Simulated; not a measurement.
# Simulated STM of Pt(110)-(1x3)-Fe surface alloy, part 3 of 3

What would an STM show on Pt(110)-(1x3)-Fe surface alloy at several biases?

Plane-wave DFT, PBE, built-in PAW (the session's first sound run).

So far, work function, upper face (eV): step 2 (relaxing the slab) 4.83.

## 3. Images and spectra (continued)

Level of this step: plane-wave DFT, PBE, built-in PAW; Tersoff-Hamann images.

Site moment by atom:

| atom | site moment (μB) |
| --- | --- |
| Pt1 | 0.06 |
| Pt2 | 0.06 |
| Pt3 | 0.06 |
| Pt4 | -0.03 |
| Pt5 | 0.06 |
| Pt6 | 0.06 |
| Pt7 | 0.07 |
| Pt8 | 0.07 |
| Pt9 | 0.21 |
| Pt10 | 0.04 |
| Pt11 | 0.26 |
| Pt12 | 0.26 |
| Pt13 | 0.13 |
| Pt14 | 0.13 |
| Fe15 | 3.20 |

Spin density in the ca plane at fractional y = 0.000, with atoms of Pt and Fe within 0.2 Å of it.

Ten even steps from '0' (0.0 e/Å³) to '9' (5.0 e/Å³), each cell a mean:
```
00000000000000000000000000000000000000000000
00000000000000000000000000000000000000000000
00000000000000000000000000000000000000000000
00000000000000000000000000000000000000000000
00000000000000000000000000000000000000000000
00000000000000000000000000000000000000000000
00000000000000000000000110000000000000000000
00000000000000000000002992000000000000000000
00000000000000000000001651000000000000000000
00000000000000000000000000000000000000000000
00000000000000000000000000000000000000000000
00000000000000000000000000000000000000000000
00000000000000000000000000000000000000000000
00000000000000000000000000000000000000000000
00000000000000000000000000000000000000000000
00000000000000000000000000000000000000000000
00000000000000000000000000000000000000000000
00000000000000000000000000000000000000000000
00000000000000000000000000000000000000000000
00000000000000000000000000000000000000000000
00000000000000000000000000000000000000000000
00000000000000000000000000000000000000000000
00000000000000000000000000000000000000000000
00000000000000000000000000000000000000000000
```
Columns run along c (16.0 Å, from fractional 0.24 to 0.94 of the cell), rows up along a (11.8 Å). Atoms in or near the plane, at fractional coordinates: Pt at (0.37, 0.00), Pt at (0.37, 0.33), Pt at (0.37, 0.67), Pt at (0.49, 0.00), Pt at (0.49, 0.33), Pt at (0.50, 0.67), Pt at (0.61, 0.00), Pt at (0.61, 0.34), Fe at (0.61, 0.67).

Band density in the ca plane at fractional y = 0.000, with atoms of Pt and Fe within 0.2 Å of it.

Ten steps, logarithmic in the rise over the least value, from '0' (0.00 Å⁻³) to '9' (0.15 Å⁻³), each cell a mean:
```
00013467888514788886258887753210000000000000
00012346764201356553124665432100000000000000
00001123321011112211000222211000000000000000
00000011100111100001111000000000000000000000
00000011100111100000111110000000000000000000
00000123432000122221012332100000000000000000
00001246666301356652014774110000000000000000
00001356777411467763115995210000000000000000
00001356777411466763115995210000000000000000
00001245554201244442013553100000000000000000
00000122221001111110011221000000000000000000
00000011100111100001111100000000000000000000
00000111110111100001111011110000000000000000
00001234542001124321001344321100000000000000
00012356876412567664135776543100000000000000
00013578889625898996258888863210000000000000
00013578888514798885147787753210000000000000
00012345675202346642013564432100000000000000
00001122321111012211111122111000000000000000
00000011100121100001111000000000000000000000
00000111110121100001111011100000000000000000
00001233442001123321001333221000000000000000
00012466786313567763124776542100000000000000
00013578888625898996258888863210000000000000
```
Columns run along c (16.0 Å, from fractional 0.24 to 0.94 of the cell), rows up along a (11.8 Å). Atoms in or near the plane, at fractional coordinates: Pt at (0.37, 0.00), Pt at (0.37, 0.33), Pt at (0.37, 0.67), Pt at (0.49, 0.00), Pt at (0.49, 0.33), Pt at (0.50, 0.67), Pt at (0.61, 0.00), Pt at (0.61, 0.34), Fe at (0.61, 0.67).

Band density in the ca plane at fractional y = 0.000, with atoms of Pt and Fe within 0.2 Å of it.

Ten steps, logarithmic in the rise over the least value, from '0' (0.00 × 1e-1 Å⁻³) to '9' (6.09 × 1e-1 Å⁻³), each cell a mean:
```
00012478898513688874147887753100000000000000
00012356775201357652014666532100000000000000
00001123321111113321101223211000000000000000
00000111111121100011111111100000000000000000
00000112111111100001111111000000000000000000
00001234442101123321012332100000000000000000
00012467887411466653114774110000000000000000
00013579999632577775225996310000000000000000
00012578898622577774225995210000000000000000
00002356765301345542113553100000000000000000
00001123321011112210111221000000000000000000
00000111111111100001111110000000000000000000
00000112211111101111111111110000000000000000
00001234543101135431002444321000000000000000
00012467887412468753136776542100000000000000
00012578898624788885158888753100000000000000
00012478898523688875147887642100000000000000
00001356775201357642014565431000000000000000
00001123321011112211111122210000000000000000
00000011111122100001111111000000000000000000
00000112111112101111111111100000000000000000
00001234542101134421001343321000000000000000
00012467887412468753125776532100000000000000
00012578898624788885148888753100000000000000
```
Columns run along c (16.0 Å, from fractional 0.24 to 0.94 of the cell), rows up along a (11.8 Å). Atoms in or near the plane, at fractional coordinates: Pt at (0.37, 0.00), Pt at (0.37, 0.33), Pt at (0.37, 0.67), Pt at (0.49, 0.00), Pt at (0.49, 0.33), Pt at (0.50, 0.67), Pt at (0.61, 0.00), Pt at (0.61, 0.34), Fe at (0.61, 0.67).

By hand: a state at energy E under a flat barrier decays with κ = 0.512 √(barrier in eV) Å⁻¹. For the window at +0.1 V the mean barrier is 4.81 − (+0.05) = 4.76 eV, so κ = 1.12 Å⁻¹ for states at the zone centre; the fit gives 1.15 Å⁻¹. It is larger, as for states with momentum along the surface, which decay faster.

Over the biases and setpoints the corrugation runs from 0.30 to 0.81 Å.

## 4. The same run with other settings

A run with a changed input: it repeats the earlier run that gave the images with kpoints.mp_grid.grid from [6, 22, 1] to [2, 6, 1]; its output block differs too.

Input file input.yaml:

```yaml
crystal:
  lattice:
    - [11.76, 0.0, 0.0]
    - [0.0, 2.7718585823, 0.0]
    - [0.0, 0.0, 22.8437171645]
  atoms:
    - { symbol: Pt, position: [1.7e-09, 0.0, 0.3720935581] }
    - { symbol: Pt, position: [0.3333333317, 0.0, 0.3720935581] }
    - { symbol: Pt, position: [0.6666666667, 0.0, 0.3720935581] }
    - { symbol: Pt, position: [0.1666666667, 0.5, 0.4327636006] }
    - { symbol: Pt, position: [0.5000000017, 0.5, 0.4327636006] }
    - { symbol: Pt, position: [0.8333333317, 0.5, 0.4327636006] }
    - { symbol: Pt, position: [-0.0006780881, 0.0, 0.4944682341] }
    - { symbol: Pt, position: [0.3340114215, 0.0, 0.4944682341] }
    - { symbol: Pt, position: [0.6666666667, 0.0, 0.4967237612] }
    - { symbol: Pt, position: [0.1666666667, 0.5, 0.5618580704] }
    - { symbol: Pt, position: [0.5084208778, 0.5, 0.5656591971] }
    - { symbol: Pt, position: [0.8249124555, 0.5, 0.5656591971] }
    - { symbol: Pt, position: [-0.0031493488, 0.0, 0.6133798732] }
    - { symbol: Pt, position: [0.3364826821, 0.0, 0.6133798732] }
    - { symbol: Fe, position: [0.6666666667, 0.0, 0.6097941974], spin: 3.0 }
magnetization:
  spin_polarized: true
kpoints:
  mp_grid: { grid: [2, 6, 1] }
hamiltonian:
  xc: pbe
scf:
  occupations: { method: fermi_dirac, width: 0.05 }
  convergence: { dr2_threshold: 1.0e-09 }
  n_extra_bands: 30
efield:
  axis: 3
  dipole_correction: true
  ramp_position: 0.97
  ramp_width: 0.06
output:
  band_densities: [{ e_range: [-0.5, 0] }, { e_range: [0, 0.5] }]
  write_potential: true
  write_density: true
  volumetric_format: npy
```

The run is started by

```
$ dft run input.yaml --threads 4 --pin off --max-ram 12288MiB --backend cpu --events-out ev --progress --plain --runs-dir out
```

Numbers of over 12 decimals in the logs are rounded to 6 here.

What it wrote:

```text
[...]
Crystal: 15 atoms, lattice volume = 744.638 Å³
Basis set: ecut = 420 eV, 14599 PW (Γ)
Bands: 164, of which v1, the nominal top of the filled ones, is band 134 counted from 1 (133 counted from 0)
Symmetry: 4 space group operations
k-points: 8 of 12
[...]
Starting moments: Σ|m| = 3 μB on 1 of 15 sites
[...]
SCF iter   1: F=—  HF=-179800.220607 eV  |F-HF|=—  |Δ(HF+E_count)|=         —  Δρ=2.70e-2 (↑2.64e-2 ↓2.70e-2)  dr2=2.44e1  dr2_m=3.20e-1  M=3.609 μB ∫|m|=3.876 μB  β_m=1.00  ethr=3.10e-3  p=0.000 e·Å  D=1.70e-6 V/Å  ΔV_dip=-0.00 eV  dr2_dipole=1.53e-2  V_vac-E_F(+/−)=4.80/4.80 eV  ⟨swp⟩=7.9  Hψ=11104  notcnv=0  defer=68
[...]
SCF iter  22: F=-179795.920872 eV  HF=-179795.920872 eV  |F-HF|=1.16e-10  |Δ(HF+E_count)|=  6.40e-10  Δρ=1.02e-7 (↑1.02e-7 ↓8.64e-8)  dr2=3.37e-10  dr2_m=2.38e-11  M=4.711 μB ∫|m|=4.973 μB  ethr=1.00e-12  p=0.090 e·Å  D=2.18e-2 V/Å  ΔV_dip=-0.50 eV  dr2_dipole=3.09e-12  V_vac-E_F(+/−)=4.81/5.31 eV  ⟨swp⟩=16.2  Hψ=9615  notcnv=0
SCF 1 converged in 22 iterations: F = -179795.920872 eV  dr2 = 3.37e-10
[...]
SCF converged after 22 iterations
Magnetization: 4.7110 μB (136.3555 up, 131.6445 down)
Absolute magnetization: 4.9742 μB (∫|ρ↑−ρ↓|, with the PAW one-centre terms)
[...]
Per-site moments (μB) at R_I (Å): [(0.040961, 1.143392), (0.040961, 1.143392), (0.046894, 1.143392), (-0.032265, 1.143392), (0.042553, 1.143392), (0.042553, 1.143392), (0.042073, 1.120572), (0.042073, 1.120572), (0.183531, 1.065466), (0.038727, 1.114068), (0.255207, 1.043592), (0.255207, 1.043592), (0.114345, 1.106670), (0.114345, 1.106670), (3.214632, 1.043592)]
Free energy (F): -179795.920872 eV
[...]
Internal energy: -179795.700741 eV  (E = F + TS)
E sigma→0 (E₀):  -179795.810806 eV
Entropy (-TS):   -0.220131 eV (-14.675 meV/atom)
Fermi energy:    3.344024 eV
Dipole field:    D = 0.021772 V/Å  (p = 0.089593 e·Å, saw-weighted, corrected)
Work function:   Φ+ = 4.8107 eV   Φ− = 5.3080 eV
[...]
--- Band table (eV; the first three rows and the last of 16) ---
  k-point 0 ↑: bands = [... 130 lower, 2.7849, 2.8595, 2.9631, 3.1004, 3.1712, 3.2123, 3.2602, 3.2863, ... 26 higher]
  k-point 1 ↑: bands = [... 130 lower, 2.6681, 2.7392, 2.7513, 2.7775, 2.8343, 3.0302, 3.0935, 3.2052, ... 26 higher]
  k-point 2 ↑: bands = [... 130 lower, 2.8909, 2.9573, 3.0066, 3.0216, 3.0719, 3.1344, 3.1879, 3.5055, ... 26 higher]
  k-point 7 ↓: bands = [... 130 lower, 3.7052, 3.9683, 4.0458, 4.0746, 4.3522, 4.6200, 4.9907, 5.4077, ... 26 higher]
--- Band densities, each state counted as filled ---
  window                                       electrons  max residual (eV)  cut levels
  e_range: [-0.5, 0]                 5.750000 + 6.000000             4.1e-6           0
  e_range: [0, 0.5]                  4.583333 + 5.250000             1.8e-5           0
```

It took 2.3 min on 4 threads of Arm Neoverse V1, shared host; peak memory 3.5 GiB; 9.2 min of CPU time.

| quantity | this run | earlier run | difference |
| --- | --- | --- | --- |
| work function, upper face (eV) | 4.811 | 4.814 | -0.0032 |
| work function, lower face (eV) | 5.308 | 5.310 | -0.0018 |
| dipole along the normal (e·Å) | 0.08959 | 0.08935 | 2.5e-4 |
| total moment (μB) | 4.711 | 4.887 | -0.18 |
| decay constant at -0.5 V (Å⁻¹) | 1.161 | 1.172 | -0.011 |
| corrugation at -0.5 V, setpoint from 3 Å (Å) | 0.6593 | 0.6741 | -0.015 |
| corrugation at -0.5 V, setpoint from 3 Å, polarised tip (Å) | 0.6724 | 0.6647 | 0.0076 |
| decay constant at +0.5 V (Å⁻¹) | 1.149 | 1.151 | -0.0018 |
| corrugation at +0.5 V, setpoint from 3 Å (Å) | 0.5715 | 0.5994 | -0.028 |

What moves beyond 0.01 in its unit (for the dipole 0.5 % and 5e-5 e·Å, for corrugations under 0.1 Å a tenth of their size): total moment (-0.176 μB), corrugation at +0.5 V, setpoint from 3 Å (-0.0279 Å), corrugation at -0.5 V, setpoint from 3 Å (-0.0148 Å) and decay constant at -0.5 V (-0.0111 Å⁻¹).

The change shows in the results, which are not taken further.

## 5. Varying the input

An input spoilt on purpose, to show how the run answers: it repeats the earlier run that gave the images with efield.ramp_position from 0.97 to 0.47, and scf.max_iter set to 50; its output block differs too.

input.yaml, as its differences from that of step 4:

```diff
@@ -24,3 +24,3 @@
 kpoints:
-  mp_grid: { grid: [2, 6, 1] }
+  mp_grid: { grid: [6, 22, 1] }
 hamiltonian:
@@ -31,2 +31,3 @@
   n_extra_bands: 30
+  max_iter: 50
 efield:
@@ -34,3 +35,3 @@
   dipole_correction: true
-  ramp_position: 0.97
+  ramp_position: 0.47
   ramp_width: 0.06
```

What it wrote:

```text
scf.n_extra_bands = 30 over 134 filled bands (N_el = 268.0): the run solves 164 bands
Engine: dft, aarch64-unknown-linux-gnu
Pseudopotentials: kind: paw
Pseudopotential: Pt, paw, valence charge 18, recommended cutoff 420 eV (normal), Pt.paw
Pseudopotential: Fe, paw, valence charge 16, recommended cutoff 420 eV (normal), Fe.paw
Functional definition: PBE
  parameter kappa = 0.804
  parameter beta = 0.066725
  exchange = pbe_x(kappa = kappa, mu = beta*pi^2/3)
  correlation = pbe_c(beta = beta)
Crystal: 15 atoms, lattice volume = 744.638 Å³
Basis set: ecut = 420 eV, 14599 PW (Γ)
Bands: 164, of which v1, the nominal top of the filled ones, is band 134 counted from 1 (133 counted from 0)
Symmetry: 4 space group operations
k-points: 48 of 132
Non-local potential: Pt, projectors of the file, l = 0: 3, l = 1: 2, l = 2: 2, l = 3: 1
Non-local potential: Fe, projectors of the file, l = 0: 3, l = 1: 2, l = 2: 3, l = 3: 1
PAW form: soft (Blöchl's): semilocal exchange-correlation on the pseudo side does not see the compensation charge
PAW one-centre angular grid: Pt, 590 points (default); XC on 64 Gauss nodes
PAW one-centre angular grid: Fe, 590 points (default); XC on 64 Gauss nodes
Initial density: superposition of atomic densities (neutral atoms: chi_scale 0, normalization atom)
Starting moments: Σ|m| = 3 μB on 1 of 15 sites
Initial wavefunctions: pseudopotential atomic-orbital guess
Functional: x = pbe(κ = 0.804, μ = 0.219515), c = pbe(β = 0.066725)
Error: efield: ion 6 (Pt) at fractional coordinate 0.4945 along the field axis lies inside the sawtooth ramp with 2 of the planes that the density is read on at each end, [0.4575, 0.5425] — the ramp must sit in vacuum (an ion there feels the fictitious reversed slope); set or move the ramp (efield.ramp_position / ramp_width) or move the geometry
```

It took 0.7 s on 4 threads; peak memory 4 GiB.

The input was rejected at the start.

The program's message: “Error: efield: ion 6 (Pt) at fractional coordinate 0.4945 along the field axis lies inside the sawtooth ramp with 2 of the planes that the density is read on at each end, [0.4575, 0.5425] — the ramp m …”

The fault put into the input: the ramp among the atoms.

## 6. Outcome

```
work function                                                         : 4.81 eV
filled states, sample bias -0.1 V, setpoint the mean density at 3 Å   : corrugation 0.81 Å, highest over Pt
filled states, sample bias -0.1 V, setpoint the mean density at 4.5 Å : corrugation 0.57 Å, highest over Pt
filled states, sample bias -0.5 V, setpoint the mean density at 3 Å   : corrugation 0.67 Å, highest over Pt
filled states, sample bias -0.5 V, setpoint the mean density at 4.5 Å : corrugation 0.31 Å, highest over Pt
filled states, sample bias -1 V, setpoint the mean density at 3 Å     : corrugation 0.60 Å, highest over Pt
filled states, sample bias -1 V, setpoint the mean density at 4.5 Å   : corrugation 0.30 Å, highest over Pt
empty states, sample bias +0.1 V, setpoint the mean density at 3 Å    : corrugation 0.74 Å, highest over Pt
empty states, sample bias +0.1 V, setpoint the mean density at 4.5 Å  : corrugation 0.53 Å, highest over Pt
empty states, sample bias +0.5 V, setpoint the mean density at 3 Å    : corrugation 0.60 Å, highest over Pt
empty states, sample bias +0.5 V, setpoint the mean density at 4.5 Å  : corrugation 0.36 Å, highest over Pt
empty states, sample bias +1 V, setpoint the mean density at 3 Å      : corrugation 0.57 Å, highest over Fe
empty states, sample bias +1 V, setpoint the mean density at 4.5 Å    : corrugation 0.32 Å, highest over Fe
```

**Reading.** The bright spots lie over Pt in the filled states and over Pt or, by bias and height, over Fe in the empty states, with corrugations from 0.30 to 0.81 Å. Between 3 and 5 Å the density falls as exp(−2κz) with κ from 1.13 to 1.20 Å⁻¹, so the current drops by a factor of 9.6 to 11 per ångström. A spin-polarised tip changes the corrugation; over all biases run the largest change is from 0.57 to 0.50 Å. Windows of 0.1 eV or less hold few states of the mesh, so their images are sensitive to sampling. The Tersoff-Hamann model takes an s-wave tip and leaves out forces between tip and sample. The in-plane cell was held at the value typed in, not relaxed. The magnetic order is the one reached from the typed start; other orders were not compared. Spin-orbit coupling is left out, which matters for the bands of elements this heavy.

[Logs are printed without paths, hosts, clocks, repeated set-up lines and the standing remarks that a program may print on its own settings, such as how far it seeks lower states.]

[Hosts, paths, dates, database ids (printed as entryN), source tags and the programs' standing remarks are cut or masked in the printed files.]
